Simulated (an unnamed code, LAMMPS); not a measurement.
# Molecular dynamics of a frame of liquid HfO2 from 3173 K, run at 300 K (129 atoms), part 2 of 3

Aim: follow a frame of liquid HfO2 from 3173 K, run at 300 K (129 atoms) for a short time with forces from DFT, then look at structure and electrons in the last frame.

unnamed code; Kohn-Sham DFT, RPBE, PAW (set soft_2), plane waves.

The cell: 43 Hf and 86 O. The starting topology of bonds comes from the classical model. The cell was made at 3173 K but the dynamics is set to 300 K: the trajectory isn't one at 3173 K. Sampling is at Γ alone, for a cell whose shortest periodic width is 12 Å. No spin–orbit coupling is included.

So far. Step 3 (Single point at the start): Neighbours are counted within 2.88 Å (O-Hf).

## (4) Dynamics started at 300 K

A Nosé–Hoover thermostat steers the temperature while disturbing the dynamics little. The time step is 1.0 fs.

The input, input.yaml:

```yaml
crystal:
  lattice:
    - [12.2605, 0.0, 0.0]
    - [0.0, 12.2605, 0.0]
    - [0.0, 0.0, 12.2605]
  atoms:
    [... the 129 atom lines of step 3 ...]
kpoints:
  mp_grid: { grid: [1, 1, 1] }
hamiltonian:
  xc: rpbe
scf:
  occupations: { method: gaussian, width: 0.05 }
output:
  forces: true
  stress: true
md:
  timestep: 1.0
  n_steps: 70
  ensemble: nvt_nose_hoover
  temperature: 300
  initial_velocities: maxwell_boltzmann
  seed: 7681
```

Command:

```bash
$ dft run input.yaml --threads 8 --pin off --max-ram 15872MiB --backend cpu --events-out ev --progress --plain --runs-dir out
```

Numbers of over 12 decimals in the logs are rounded to 6 here.

What it wrote:

```text
Warning: md: disabling space-group detection — thermal motion breaks the input geometry's symmetry, so no spatial operation reduces the k-mesh or symmetrises the density; time reversal is kept, so that k and −k are solved as one point where they differ and the mesh holds both, and exact exchange and, on two spinor components, a DFT+U term hold to it where the run has them: [...]
Warning: output.stress: scf.convergence.dr2_threshold = 1e-7 eV (the SCF's general default) is looser than the 1.08e-8 eV advised for a printed stress (1e-10 eV for each atom of the cell: 129, of which 108 are counted). What an SCF threshold leaves in a stress goes as its square root, and in the free energy as the threshold itself, and one threshold admits the most on a small cell: [...]
[...]
Crystal: 129 atoms, lattice volume = 1842.997 Å³
Basis set: ecut = 420 eV, 36041 PW (Γ), exchange–correlation on 180×180×180 points (8 copies of the dense FFT grid, shifted against one another)
Bands: 981, of which v1, the nominal top of the filled ones, is band 817 counted from 1 (816 counted from 0)
Symmetry: 1 space group operations
k-points: 1
[...]
SCF iter   1: F=—  HF=-725660.462514 eV  |F-HF|=—  |Δ(HF+E_count)|=         —  Δρ=8.16e-3  dr2=1.80e0  ethr=1.77e-3  ⟨swp⟩=5.0  Hψ=3034  notcnv=0  defer=122
[...]
SCF iter  14: F=-725660.194519 eV  HF=-725660.194519 eV  |F-HF|=1.89e-8  |Δ(HF+E_count)|=   5.51e-8  Δρ=1.02e-6  dr2=2.47e-8  ethr=6.12e-12  ⟨swp⟩=4.0  Hψ=3178  notcnv=0
SCF 1 converged in 14 iterations: F = -725660.194519 eV  dr2 = 2.47e-8
[...]
md step     0: t =     0.00 fs  T =   300.0 K  F+E_penalty+E_count = -725660.19451893 eV  E_kin = 4.963584 eV  conserved = -725655.23093497 eV  P_inst = -4.9499 GPa  (14 SCF iters)
[... from here on, the SCF cycles and remarks between the steps are left out ...]
md step     1: t =     1.00 fs  T =   303.3 K  F+E_penalty+E_count = -725660.24911958 eV  E_kin = 5.018280 eV  conserved = -725655.23083842 eV  P_inst = -4.9371 GPa  (9 SCF iters)
md step     2: t =     2.00 fs  T =   325.6 K  F+E_penalty+E_count = -725660.61826728 eV  E_kin = 5.386598 eV  conserved = -725655.23164612 eV  P_inst = -4.9648 GPa  (10 SCF iters)
md step     3: t =     3.00 fs  T =   366.0 K  F+E_penalty+E_count = -725661.28905210 eV  E_kin = 6.055578 eV  conserved = -725655.23331919 eV  P_inst = -5.0304 GPa  (10 SCF iters)
md step     4: t =     4.00 fs  T =   423.0 K  F+E_penalty+E_count = -725662.23472311 eV  E_kin = 6.998364 eV  conserved = -725655.23575277 eV  P_inst = -5.1293 GPa  (10 SCF iters)
md step     5: t =     5.00 fs  T =   494.1 K  F+E_penalty+E_count = -725663.41634054 eV  E_kin = 8.175784 eV  conserved = -725655.23878727 eV  P_inst = -5.2548 GPa  (4 SCF iters)
md step     6: t =     6.00 fs  T =   576.5 K  F+E_penalty+E_count = -725664.78529344 eV  E_kin = 9.538777 eV  conserved = -725655.24222547 eV  P_inst = -5.3984 GPa  (4 SCF iters)
md step     7: t =     7.00 fs  T =   666.7 K  F+E_penalty+E_count = -725666.28641988 eV  E_kin = 11.031430 eV  conserved = -725655.24585551 eV  P_inst = -5.5507 GPa  (3 SCF iters)
md step     8: t =     8.00 fs  T =   761.2 K  F+E_penalty+E_count = -725667.86140900 eV  E_kin = 12.594339 eV  conserved = -725655.24946917 eV  P_inst = -5.7021 GPa  (4 SCF iters)
md step     9: t =     9.00 fs  T =   856.3 K  F+E_penalty+E_count = -725669.45217095 eV  E_kin = 14.167971 eV  conserved = -725655.25287774 eV  P_inst = -5.8427 GPa  (3 SCF iters)
md step    10: t =    10.00 fs  T =   948.7 K  F+E_penalty+E_count = -725671.00391677 eV  E_kin = 15.695812 eV  conserved = -725655.25592179 eV  P_inst = -5.9640 GPa  (10 SCF iters)
md step    11: t =    11.00 fs  T =  1035.2 K  F+E_penalty+E_count = -725672.46778898 eV  E_kin = 17.127099 eV  conserved = -725655.25847339 eV  P_inst = -6.0583 GPa  (4 SCF iters)
md step    12: t =    12.00 fs  T =  1113.3 K  F+E_penalty+E_count = -725673.80297070 eV  E_kin = 18.419072 eV  conserved = -725655.26045013 eV  P_inst = -6.1197 GPa  (4 SCF iters)
md step    13: t =    13.00 fs  T =  1180.9 K  F+E_penalty+E_count = -725674.97827380 eV  E_kin = 19.538740 eV  conserved = -725655.26179336 eV  P_inst = -6.1444 GPa  (4 SCF iters)
md step    14: t =    14.00 fs  T =  1236.9 K  F+E_penalty+E_count = -725675.97323909 eV  E_kin = 20.464154 eV  conserved = -725655.26245812 eV  P_inst = -6.1305 GPa  (4 SCF iters)
md step    15: t =    15.00 fs  T =  1280.4 K  F+E_penalty+E_count = -725676.77877144 eV  E_kin = 21.185160 eV  conserved = -725655.26243252 eV  P_inst = -6.0783 GPa  (4 SCF iters)
md step    16: t =    16.00 fs  T =  1311.8 K  F+E_penalty+E_count = -725677.39729924 eV  E_kin = 21.703647 eV  conserved = -725655.26173596 eV  P_inst = -5.9905 GPa  (4 SCF iters)
md step    17: t =    17.00 fs  T =  1331.7 K  F+E_penalty+E_count = -725677.84239087 eV  E_kin = 22.033194 eV  conserved = -725655.26042188 eV  P_inst = -5.8716 GPa  (4 SCF iters)
md step    18: t =    18.00 fs  T =  1341.7 K  F+E_penalty+E_count = -725678.13771575 eV  E_kin = 22.197994 eV  conserved = -725655.25859104 eV  P_inst = -5.7279 GPa  (3 SCF iters)
md step    19: t =    19.00 fs  T =  1343.6 K  F+E_penalty+E_count = -725678.31523216 eV  E_kin = 22.230946 eV  conserved = -725655.25639710 eV  P_inst = -5.5669 GPa  (5 SCF iters)
md step    20: t =    20.00 fs  T =  1340.0 K  F+E_penalty+E_count = -725678.41254493 eV  E_kin = 22.170892 eV  conserved = -725655.25404089 eV  P_inst = -5.3971 GPa  (10 SCF iters)
md step    21: t =    21.00 fs  T =  1333.3 K  F+E_penalty+E_count = -725678.46952801 eV  E_kin = 22.059096 eV  conserved = -725655.25175941 eV  P_inst = -5.2267 GPa  (4 SCF iters)
md step    22: t =    22.00 fs  T =  1325.8 K  F+E_penalty+E_count = -725678.52448272 eV  E_kin = 21.935280 eV  conserved = -725655.24980396 eV  P_inst = -5.0637 GPa  (4 SCF iters)
md step    23: t =    23.00 fs  T =  1319.6 K  F+E_penalty+E_count = -725678.61030616 eV  E_kin = 21.833736 eV  conserved = -725655.24838418 eV  P_inst = -4.9148 GPa  (4 SCF iters)
[...]
md step    63: t =    63.00 fs  T =  1144.9 K  F+E_penalty+E_count = -725683.37103149 eV  E_kin = 18.943329 eV  conserved = -725655.25750386 eV  P_inst = -2.8025 GPa  (4 SCF iters)
md step    64: t =    64.00 fs  T =  1134.1 K  F+E_penalty+E_count = -725683.38703925 eV  E_kin = 18.763562 eV  conserved = -725655.25774052 eV  P_inst = -2.7636 GPa  (4 SCF iters)
md step    65: t =    65.00 fs  T =  1123.1 K  F+E_penalty+E_count = -725683.39956656 eV  E_kin = 18.581784 eV  conserved = -725655.25785775 eV  P_inst = -2.7355 GPa  (4 SCF iters)
md step    66: t =    66.00 fs  T =  1112.0 K  F+E_penalty+E_count = -725683.40851896 eV  E_kin = 18.398101 eV  conserved = -725655.25783479 eV  P_inst = -2.7184 GPa  (4 SCF iters)
md step    67: t =    67.00 fs  T =  1100.9 K  F+E_penalty+E_count = -725683.41566202 eV  E_kin = 18.214407 eV  conserved = -725655.25768809 eV  P_inst = -2.7127 GPa  (3 SCF iters)
md step    68: t =    68.00 fs  T =  1090.0 K  F+E_penalty+E_count = -725683.42442941 eV  E_kin = 18.034188 eV  conserved = -725655.25745949 eV  P_inst = -2.7187 GPa  (4 SCF iters)
md step    69: t =    69.00 fs  T =  1079.6 K  F+E_penalty+E_count = -725683.43931137 eV  E_kin = 17.861909 eV  conserved = -725655.25720594 eV  P_inst = -2.7363 GPa  (4 SCF iters)
md step    70: t =    70.00 fs  T =  1069.9 K  F+E_penalty+E_count = -725683.46500674 eV  E_kin = 17.702168 eV  conserved = -725655.25698770 eV  P_inst = -2.7656 GPa  (9 SCF iters)
SCF converged after 9 iterations
Free energy (F): -725683.465007 eV
[...]
Internal energy: -725683.465007 eV  (E = F + TS)
E sigma→0 (E₀):  -725683.465007 eV
Fermi energy:    12.619888 eV
[...]
--- Forces (eV/Å), atoms counted from 1 ---
  atom   1  Hf     0.93807405     3.19727844     0.41774200
  atom   2  Hf     0.21452598     1.53558070     0.68655841
  atom   3  Hf    -1.89679411    -0.11611067    -1.79660800
  atom   4  Hf     0.72963933    -0.97196432     0.31781583
  atom   5  Hf     1.45672112     0.61171584    -0.09935025
  atom   6  Hf     0.43860463    -0.97972214    -1.38351748
  atom   7  Hf    -1.36197281    -0.95268458    -0.00438016
  atom   8  Hf     1.09151272     0.56767476    -0.76083051
  atom   9  Hf     2.71646890     2.20739153    -0.57207960
  atom  10  Hf    -1.73158662    -0.65799322     0.15241326
  atom  11  Hf     0.70949698     1.20143873     0.88331349
  atom  12  Hf    -0.89997006     0.62676323     1.36563843
  atom  13  Hf     0.00010909     1.61248967     0.61191755
  atom  14  Hf     1.87597500    -0.39252313    -0.38710062
[...]
atom 128  O     -0.35319757    -0.93298614    -0.65981978
  atom 129  O      0.14570773     0.39961743    -0.21146790
  max |Σ_I F_I| component: 6.68e-5 eV/Å
--- Stress (GPa, compression-positive) ---
       -2.983502      -0.611450       0.744070
       -0.611450      -5.828559      -0.138567
        0.744070      -0.138568      -2.586596
  P = ⅓ Tr σ = -3.7996 GPa (-37.996 kbar)
--- MD trajectory: 70 steps, t = 0.0 → 70.0 fs ---
  final state: T = 1069.9 K   F+E_penalty+E_count = -725683.46500674 eV   E_kin = 17.702168 eV
  conserved energy: peak-to-peak 3.162e-2 eV (2.451e-4 eV/atom) over 70.0 fs
```

It took 32 min on 8 threads of Arm Neoverse V2, shared host; peak memory 4.6 GiB; 4.2 h of CPU time.

The program notes that the SCF threshold is loose for the stress and it switched symmetry off.

Rows from the run:

```
time (fs)  T (K)  potential (meV/atom)  conserved (meV/atom)
      0.0    300                   0.0                  0.00
      5.0    494                 -25.0                 -0.06
      9.0    856                 -71.8                 -0.17
     14.0   1237                -122.3                 -0.24
     19.0   1344                -140.5                 -0.20
     23.0   1320                -142.8                 -0.14
     28.0   1340                -153.3                 -0.16
     33.0   1385                -167.1                 -0.21
     37.0   1356                -169.5                 -0.20
     42.0   1269                -165.1                 -0.16
     47.0   1230                -166.8                 -0.16
     51.0   1240                -173.5                 -0.20
     56.0   1221                -178.6                 -0.21
     61.0   1167                -179.4                 -0.20
     65.0   1123                -179.9                 -0.21
     70.0   1070                -180.4                 -0.20
```

Mean square displacement from the first frame to the last: Hf 0.062 Å², O 0.27 Å².

Mean square displacement against time lag:

```
time lag (fs)  Hf (Å²)   O (Å²)
          1.0   1.7e-5   1.8e-4
          2.0   6.7e-5   7.2e-4
          3.0   1.5e-4  0.00162
          5.0   4.3e-4  0.00451
          8.0  0.00110   0.0115
          9.0  0.00140   0.0145
         10.0  0.00173   0.0178
         12.0  0.00250   0.0254
         13.0  0.00294   0.0295
         15.0  0.00393   0.0386
         16.0  0.00447   0.0434
         19.0  0.00632   0.0587
         20.0  0.00701   0.0640
         22.0  0.00848   0.0749
         23.0  0.00926   0.0804
         25.0   0.0109   0.0914
         26.0   0.0118   0.0968
         27.0   0.0127    0.102
         30.0   0.0156    0.118
         32.0   0.0177    0.129
         33.0   0.0188    0.134
         35.0   0.0210    0.144
```

Over the second half of 70 fs the temperature averages 1219 K, falling from about 1320 to 1112 K (means over the first and last quarter of that half). The conserved energy stays within 0.25 meV/atom, peak to peak. From first frame to last O has the largest mean square displacement, 0.27 Å² at the end; the farthest move is 1.17 Å. The mean temperature of 1219 K lies well off the 300 K of the input, so the thermostat hasn't yet brought the run to equilibrium. The count of bonds goes from 260 in the first frame to 261 in the last, by one set of cutoffs: 8 pairs passed out of them and 9 came within. The run spans 0.07 ps, too short for its means to be equilibrium values.

## (5) Structure statistics late in the run

The g(r) is a mean over the second half; what follows it is taken at the last frame.

Bonds before and after, by the cutoffs listed below:

```
pair  bonds before  bonds after  mean before (Å)  mean after (Å)  spread before (Å)  spread after (Å)
O-Hf           260          261            2.223           2.217              0.223             0.237
```

Density 8.15 g/cm³, 14.29 Å³ an atom.

Mean of 13 frames. Pair distribution functions g(r), in bins of 0.2 Å:

```
r (Å)  total   O-O  O-Hf  Hf-Hf
 1.70   0.01  0.00  0.03   0.00
 1.90   0.97  0.00  2.17   0.00
 2.10   2.05  0.00  4.61   0.00
 2.30   1.20  0.08  2.62   0.00
 2.50   0.74  0.86  0.82   0.00
 2.70   1.04  1.88  0.44   0.00
 2.90   1.08  2.21  0.23   0.00
 3.10   0.88  1.67  0.29   0.12
 3.30   1.10  1.58  0.39   2.01
 3.50   0.90  0.96  0.49   2.27
 3.70   0.98  0.78  0.80   2.46
 3.90   0.93  0.74  0.92   1.77
 4.10   1.06  0.83  1.10   1.83
 4.30   1.01  0.84  1.24   0.75
 4.50   0.95  0.69  1.29   0.68
 4.70   1.06  0.79  1.48   0.43
 4.90   1.06  0.94  1.26   0.70
 5.10   0.99  0.96  1.13   0.61
 5.30   1.02  1.04  1.07   0.74
 5.50   0.99  1.23  0.76   0.95
 5.70   1.06  1.25  0.92   0.84
 5.90   1.00  1.15  0.89   0.84
```

Bonds by pair of elements; cutoffs follow the first minimum of g(r), held within bounds set by covalent radii, and pairs that aren't listed don't count as bonded:

```
pair A-B  cutoff (Å)  bonds  mean length (Å)  spread (Å)  shortest (Å)  B about A  A about B
    O-Hf        2.88    261             2.22       0.237          1.81       3.04       6.07
```

How many atoms have how many bonded neighbours:

```
element  mean   2   3   4  5   6  7  8
     Hf  6.07   0   0   1  5  28  8  1
      O  3.04  13  57  16  0   0  0  0
```

Bond angles (no mean is given where the spread exceeds 20°):

```
  angle  count  mean (°)  spread (°)
 O-Hf-O    672         -           -
Hf-O-Hf    280       115        19.9
```

Bond length by coordination (bonds to H left out):

```
element  coordination  atoms  mean bond length (Å)
     Hf             4      1                  2.04
     Hf             5      5                  2.15
     Hf             6     28                  2.20
     Hf             7      8                  2.29
     Hf             8      1                  2.35
      O             2     13                  2.00
      O             3     57                  2.20
      O             4     16                  2.35
```

For some of the pairs, g(r) has its first main peak near 2.8 Å (O-O) and 2.1 Å (O-Hf). With the cutoffs above, 65 % of Hf atoms have 6 and 66 % of O atoms have 3 bonded neighbours. Bonds at O atoms with 2 neighbours average 2.00 Å, against 2.35 Å at those with 4.

(Part 2 of 3 ends here.)

[Logs are printed without paths, hosts, clocks, repeated set-up lines and the standing remarks that a program may print on its own settings, such as how far it seeks lower states.]

[Hosts, paths, dates, database ids (printed as entryN), source tags and the programs' standing remarks are cut or masked in the printed files.]
